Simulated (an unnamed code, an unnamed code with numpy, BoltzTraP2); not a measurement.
## CsH (invented, NiAs type): polar coupling, polarons and model mobilities

Aim: how strongly do carriers in CsH (invented, NiAs type) couple to the lattice, and what mobility can be expected? The cell was relaxed beforehand at this level; its volume lies 5.7 % over that of the starting entry.

Program: the unnamed code. Level of theory: DFT PBEsol, scalar-relativistic, plane waves, PAW. Results are calculated unless marked as measured.

### Step 1. The structure

It takes space group P6_3/mmc (No. 194, hexagonal). Conventional cell: a = 4.284 Å, b = 4.284 Å, c = 7.686 Å, α = 90.00°, β = 90.00°, γ = 120.00°. Nearest to Cs lie 6 H at 3.13 Å. H has 6 Cs at 3.13 Å nearest. Farther neighbours are not listed.

### Step 2. Tight relaxation

The runs that follow take small differences, which need a base closer to rest than an ordinary relaxation gives.

Input file input.yaml:

```yaml
crystal:
  lattice:
    - [4.2836901746, 0.0, 0.0]
    - [-2.1418450873, 3.7097845132, 0.0]
    - [0.0, 0.0, 7.685772845]
  atoms:
    - { symbol: Cs, position: [0.0, 0.0, 0.0] }
    - { symbol: Cs, position: [0.0, 0.0, 0.5] }
    - { symbol: H, position: [0.3333333333, 0.6666666667, 0.25] }
    - { symbol: H, position: [0.6666666667, 0.3333333333, 0.75] }
kpoints:
  mp_grid: { grid: [9, 9, 4] }
hamiltonian:
  xc: pbesol
scf:
  occupations: { method: fixed }
output:
  forces: true
  stress: true
  eigenvalues: true
relax:
  adjacent_minimum: "off"
  f_tol: 0.001
  max_steps: 60
  cell: { stress_tol: 0.01 }
```

Launch:

```sh
$ dft run input.yaml --threads 2 --pin off --max-ram 5120MiB --backend cpu --events-out ev --progress --plain --runs-dir out
```

Numbers of over 12 decimals in the logs are rounded to 6 here.

Log:

```text
Engine: dft, aarch64-unknown-linux-gnu
Pseudopotentials: kind: paw
Pseudopotential: Cs, paw, valence charge 9, recommended cutoff 420 eV (normal), Cs.paw
Pseudopotential: H, paw, valence charge 1, recommended cutoff 420 eV (normal), H.paw
Functional definition: PBEsol
  exchange = pbesol_x
  correlation = pbesol_c
Crystal: 4 atoms, lattice volume = 122.139 Å³
[...]
F+E_penalty+E_count = -11203.49240637 eV   max|allowed force component| = 3.614e-19 eV/Å   (the final SCF, on the basis selected at the relaxed cell)
  cell:  # Å, volume = 122.1390 Å³
    - [4.283690, 0.0, 0.0]
    - [-2.141845, 3.709785, 0.0]
    - [0.0, 0.0, 7.685772845]
  atoms:
    - { symbol: Cs, position: [0.0, 0.0, 0.0] }
    - { symbol: Cs, position: [0.0, 0.0, 0.5] }
    - { symbol: H, position: [0.333333, 0.666667, 0.25] }
    - { symbol: H, position: [0.666667, 0.333333, 0.750000] }
[key lines of the parts left out:]
SCF converged after 5 iterations
Free energy (F): -11203.492406 eV
Fermi energy:    3.632221 eV
P = ⅓ Tr σ = 0.0021 GPa (0.021 kbar)
```

The job ended after 4.3 s (2 threads of Arm Neoverse V2, shared host; peak memory 0.39 GiB).

Little changed from the start: no atom moved by 0.005 Å and no cell edge by 0.1 %.

Numbers from this step:

```
free energy                         : -11203.4924 eV
pressure                            : 0.002123 GPa
energy per atom                     : -2800.8731 eV
volume per atom                     : 30.53 Å³
VBM k                               : 0, 0.4444, 0
CBM k                               : 0, 0.4444, 0
gap on the ground-state mesh        : 2.156 eV
direct gap on the ground-state mesh : 2.156 eV
```

### Step 3. Curvature at the band edges

The curvature is taken from levels at small steps around each extremum, in 13 directions and at two step lengths.

input.yaml, the sections that differ from step 2:

```yaml
scf:
  occupations: { method: gaussian, width: 0.01 }
  n_extra_bands: 10
output:
  eigenvalues: true
  eigenstates:
    kpoints:
      - [0.0, -0.5, 0.0]
      - [0.005454164, -0.502727082, 0.0]
      - [0.0, -0.495276556, 0.0]
      - [0.0, -0.5, 0.00978583]
      - [0.003856676, -0.498588359, 0.0]
      - [0.003856676, -0.505268318, 0.0]
      - [0.003856676, -0.501928338, 0.006919627]
      - [0.003856676, -0.501928338, -0.006919627]
      [... 204 more points cut here ...]
checkpoint:
  read: start.run
  write: ck
  compress: false
  write_wavefunctions: false
  write_every: 100000
# crystal, kpoints, hamiltonian: as in step 2
# relax: removed
```

Log:

```text
Warning: checkpoint.read: basis.xc_grid differs: saved 2, current 1 (points along each axis for each point of the dense box; where the key is left out runs that use forces, runs that use the stress, dielectric runs by a finite field, finite-displacement phonons, runs of phonons.displacement_patterns under a GGA or a meta-GGA, phonons by method: dfpt, dielectric runs by the response, runs on support functions, runs on [...]
[...]
--- Band table (eV; the first three rows and the last of 36) ---
  k-point 0: bands = [... 6 lower, -4.1323, -4.0084, 1.8136, 3.5581, 6.1327, 7.1194, 8.5561, 8.5561, ... 6 higher]
  k-point 1: bands = [... 6 lower, -4.1554, -4.1554, 2.0599, 3.2408, 6.5162, 7.3065, 8.6650, 8.6650, ... 6 higher]
  k-point 2: bands = [... 6 lower, -4.2103, -4.2103, 2.6251, 2.6251, 7.1838, 7.1838, 8.9639, 8.9639, ... 6 higher]
  k-point 35: bands = [... 6 lower, -4.5841, -4.5841, 3.0791, 3.0791, 7.0154, 7.0154, 8.9169, 8.9169, ... 6 higher]
[key lines of the parts left out:]
SCF converged after 3 iterations
Free energy (F): -11203.492409 eV
Fermi energy:    4.710196 eV
```

Elapsed: 12 s, on 2 threads; peak memory 0.49 GiB.

Numbers from this step:

* gap: 2.002 eV
* least direct gap at the extrema: 2.002 eV

Principal masses from central differences at 0.008 and 0.03 1/Å; none where several bands meet, where no mass tensor could be fitted or where the gap at the point is too small for a parabola. Band extrema:

```csv
band,point,k1,k2,k3,valleys in the zone,degeneracy,E - E_VBM (eV),direct gap there (eV),m1 (m_e),m2 (m_e),m3 (m_e),DOS mass of one valley (m_e),conductivity mass (m_e),non-parabolicity (1/eV)
conduction,M,0,-0.5,0,3,1,2.002,2.002,0.374,0.518,0.662,0.504,0.491,-
conduction,Γ,0,0,0,1,1,2.433,2.575,0.352,0.435,0.435,0.405,0.403,-
valence,M,0,-0.5,0,3,1,0,2.002,0.484,0.621,0.883,0.643,0.624,-
valence,Γ,0,0,0,1,1,-0.1411,2.575,0.449,0.876,0.885,0.703,0.667,-
```

The refined gap is 2.002 eV, 154 meV under the value on the ground-state mesh, which misses an extremum. Spin–orbit coupling is left out, and with these heavy atoms it can move the edges and change the masses.

### Step 4. Deformation potentials

Levels of different cells share no zero. Differences between bands need none; single edges are taken against the potential at the nuclei and a deep semicore band.

This step: DFT PBEsol, scalar-relativistic, plane waves, PAW (unnamed code with numpy post-processing).

This step gave:

- conduction volume potential: 1.724 eV, from the deepest semicore band
- valence volume potential: -0.243 eV, from the deepest semicore band
- longitudinal constants: 17.8, 17.8, 33.1 GPa, along x, y and z of the run's Cartesian frame, ions relaxed
- modulus for uniform scaling (Voigt): 10.4 GPa
- bulk modulus: 10.1 GPa
- volume deformation potential of the gap: 1.967 eV, dE_gap/dlnV
- pressure coefficient of the gap: -194.9 meV/GPa

Central differences at +-0.005; hydro per unit volume strain; mean over a degenerate set; potential at the nuclei: smooth potential under a Gaussian of 0.2 Å, mean over atoms; neither reference gives absolute potentials. Deformation, by row:

```csv
strain,band,point,kx (Å⁻¹),ky (Å⁻¹),kz (Å⁻¹),"dE/d(strain), from the electrostatic potential at the nuclei (eV)",the same from the deepest semicore band (eV),lowest branch less the mean (eV),highest branch less the mean (eV)
hydro,conduction,M,-0.733,0.423,0,1.799,1.724,-,-
hydro,conduction,Γ,0,0,0,-0.236,-0.311,-,-
hydro,valence,M,-0.733,0.423,0,-0.168,-0.243,-,-
xx,conduction,M,-0.733,0.423,0,1.709,1.736,-,-
xx,conduction,M,0,-0.847,0,1.494,1.521,-,-
xx,conduction,Γ,0,0,0,1.081,1.108,-,-
xx,valence,M,-0.733,0.423,0,-0.529,-0.501,-,-
xx,valence,M,0,-0.847,0,0.115,0.143,-,-
zz,conduction,M,-0.733,0.423,0,2.119,1.842,-,-
zz,conduction,Γ,0,0,0,-2.873,-3.15,-,-
zz,valence,M,-0.733,0.423,0,0.124,-0.153,-,-
```

One per cent more volume, by uniform scaling, moves the gap of 2.00 eV by +20 meV.

### Step 5. Zone-centre phonons and dielectric response

Polar scattering is set by the two dielectric constants and the longitudinal optical modes, which linear response at the zone centre gives.

This step: DFT PBEsol, scalar-relativistic, plane waves, PAW (unnamed code).

input.yaml, the sections that differ from step 3:

```yaml
scf:
  occupations: { method: fixed }
output:
  eigenvalues: true
phonons:
  method: dfpt
  dielectric: true
  rigid_motions: translations
# crystal, kpoints, hamiltonian: as in step 3
# checkpoint: removed
```

Log:

```text
[...]
Crystal: 4 atoms, lattice volume = 122.139 Å³
Basis set: ecut = 420 eV, 2383 PW (Γ), exchange–correlation on 60×60×108 points (8 copies of the dense FFT grid, shifted against one another)
Bands: 14, of which v1, the nominal top of the filled ones, is band 10 counted from 1 (9 counted from 0)
Symmetry: 24 space group operations
k-points: 95 of 324 (irreducible under 2 space group operations, time reversal used)
[...]
optical modes at Γ + LO–TO along q̂ = [1.0000, 0.0000, 0.0000]:
      ω (cm⁻¹)  modes    IR ((D/Å)²/amu)
[...]
optical modes at Γ + LO–TO along q̂ = [0.0000, 1.0000, 0.0000]:
      ω (cm⁻¹)  modes    IR ((D/Å)²/amu)
[...]
optical modes at Γ + LO–TO along q̂ = [0.0000, 0.0000, 1.0000]:
      ω (cm⁻¹)  modes    IR ((D/Å)²/amu)
[...]
376.04      2           114.2763
        472.95      2             0.0000
        705.55      1            62.1140
        714.88      1             0.0000
[key lines of the parts left out:]
SCF converged after 8 iterations
Free energy (F): -11203.492406 eV
Fermi energy:    3.632221 eV
```

Elapsed: 79 s, on 2 threads; peak memory 1.1 GiB.

Numbers from this step:

```yaml
cbm_k: 0.4444, 0, 0
point_group: 6/mmm
```

ε∞:

```
3.26 0.00 0.00
0.00 3.26 0.00
0.00 0.00 3.39
```

ε₀ (ions relaxed, fixed cell):

```
10.32  0.00  0.00
 0.00 10.32  0.00
 0.00  0.00  9.49
```

Born charge (rows field, columns displacement) (e), principal values of the symmetric part by kind of site:

```csv
atom,atoms with these values,low,middle,high,mean
Cs1,2,1.11,1.11,1.16,1.13
H3,2,-1.16,-1.11,-1.11,-1.13
```

In full for H3:

```
-1.11  0.00  0.00
 0.00 -1.11  0.00
 0.00  0.00 -1.16
```

Transverse modes. Lines of the infrared spectrum (strongest = 100):

```csv
position (cm⁻¹),label,"IR intensity ((D/A)^2/amu), degenerate modes summed, relative"
28,E2u,0.0
81,B2u,0.0
376,E1u,100
422,A2u,54
473,E2g,0.0
715,B1g,0.0
```

No LO-TO term; unit eigenvectors of the mass-weighted matrix. The modes at Γ (shares of kinetic energy by element, %):

```csv
mode,frequency (cm⁻¹),symmetry,Cs %,H %
1,0.0,-,99,1
2,0.0,-,99,1
3,0.0,-,99,1
4,27.5,E2u,100,0
5,27.5,E2u,100,0
6,81.1,B2u,100,0
7,376.0,E1u,1,99
8,376.0,E1u,1,99
9,421.6,A2u,1,99
10,473.0,E2g,0,100
11,473.0,E2g,0,100
12,714.9,B1g,0,100
```

Displacements in mode 5 (27.5 cm⁻¹), the largest set to 1:
```
Cs1  0.00 -1.00  0.00
Cs2  0.00  1.00  0.00
H3   0.00  0.00  0.00
H4   0.00  0.00  0.00
```

Displacements in mode 12 (714.9 cm⁻¹), the largest set to 1:
```
Cs1  0.00  0.00  0.00
Cs2  0.00  0.00  0.00
H3   0.00  0.00 -1.00
H4   0.00  0.00  1.00
```

The ions raise the dielectric constant from 3.30 to 10.0, as means over the axes. At Γ itself the modes leave out the LO-TO term; with it the longitudinal polar modes lie above their transverse partners.

### Step 6. Polaron and mobility models

The masses and dielectric data now enter closed formulas: Feynman's polaron for polar coupling.

This step: DFT PBEsol, scalar-relativistic, plane waves, PAW (unnamed code with numpy post-processing).

Numbers from this step:

```yaml
electron_hydrogenic_level: 66.2 meV, effective-mass donor or acceptor, conductivity mass and static constant
electron_bohr_radius: 10.8 Å
froehlich_estimate_of_the_gap_shift: -330 meV, zero-point, weak-coupling estimate
```

Isotropic Froehlich model, one effective LO mode; binding, v, w, mass and radius near 0 K, while the mobility takes v and w at 300 K. Polarons, by row:

```csv
carrier,Froehlich alpha,alpha hw (meV),Feynman binding energy (meV),v,w,model mass v²/w² (band masses),radius (Å),Hellwarth mobility at 300 K (cm²/Vs)
electron,1.83,155,159,3.17,2.7,1.38,17.4,49.2
hole,2.07,175,180,3.21,2.66,1.46,14.5,32.3
```

Polar modes alone. Table of electron mobility, Hellwarth polaron by temperature:

```csv
temperature (K),"electron mobility, Hellwarth polaron (cm²/Vs)"
100,13400
150,735
200,184
300,49.2
400,26.3
500,18.4
700,12.3
```

Polar modes alone. The hole mobility, Hellwarth polaron by temperature:

```csv
temperature (K),"hole mobility, Hellwarth polaron (cm²/Vs)"
100,8830
150,484
200,121
300,32.3
400,17.3
500,12.1
700,8.11
```

Formulas: α = (e²/4πε₀ħ)(1/ε∞ − 1/ε₀)√(m/2ħω) with the density-of-states mass of one valley; Feynman's variational v and w at temperature (Ōsaka), with Hellwarth's mobility on the conductivity mass; acoustic rate ∝ D² kT g(E)/C; Brooks–Herring impurities; elastic rates added at each energy, and the polar term solved with its in-scattering on Rode's ladder of energies E ± ħω; hydrogenic level 13.6 eV · m/ε₀² on the conductivity mass.

The models took:

| Property | Result |
| --- | --- |
| masses from | DFT PBEsol, scalar-relativistic, plane waves, PAW  |
| coupling from | DFT PBEsol, scalar-relativistic, plane waves, PAW  |
| ε∞ | 3.304  |
| ε static | 10.04  |
| LO energy | 84.44 meV, effective (Hellwarth-Biaggio B) |
| longitudinal modulus | 22.9 GPa |
| potential reference | deepest semicore band  |
| electron DOS mass | 0.504 m_e, one valley and band |
| electron conductivity mass | 0.491 m_e |
| electron valleys or bands | 3  |
| hole DOS mass | 0.643 m_e, one valley and band |
| hole conductivity mass | 0.624 m_e |
| hole valleys or bands | 3  |

### Step 7. What came out

```yaml
electron_polaron: α = 1.83, binding 159 meV, Hellwarth mobility (polar modes) 49.2 cm²/Vs at 300 K
hole_polaron: α = 2.07, binding 180 meV, Hellwarth mobility (polar modes) 32.3 cm²/Vs at 300 K
electron_hydrogenic_level: 66.2 meV, effective-mass donor or acceptor, conductivity mass and static constant
electron_bohr_radius: 10.8 Å
froehlich_estimate_of_the_gap_shift: -330 meV, zero-point, weak-coupling estimate
```

**Reading.** Both carriers couple with intermediate strength, and form large polarons of raised mass. No relaxation-time mobility is given for the electron: the model takes no shear part into its acoustic potential for this edge. No relaxation-time mobility is given for the hole: the acoustic potential that the model takes is near zero in the volume part and holds no shear part. The continuum model cannot tell whether a carrier traps itself on a few atoms, as holes do in many halides and oxides. These are closed-form models on parabolic, isotropic bands, good for trends. They leave out intervalley, optical deformation and piezoelectric scattering, so where polar coupling is weak the mobilities can be several times too high, for holes up to ten times. Semilocal functionals usually give gaps that are too small, and light masses that are too light along with them. Spin–orbit coupling is left out, which can shift and split bands of the heavier elements. The structure was built on a prototype and is not known to exist; its stability against other structures was not tested.

[Launcher and loader lines and one remark on files are left out of these logs.]

[Logs are printed without paths, hosts, clocks, repeated set-up lines and the standing remarks that a program may print on its own settings, such as how far it seeks lower states.]

[Hosts, paths, dates, database ids (printed as entryN), source tags and the programs' standing remarks are cut or masked in the printed files.]
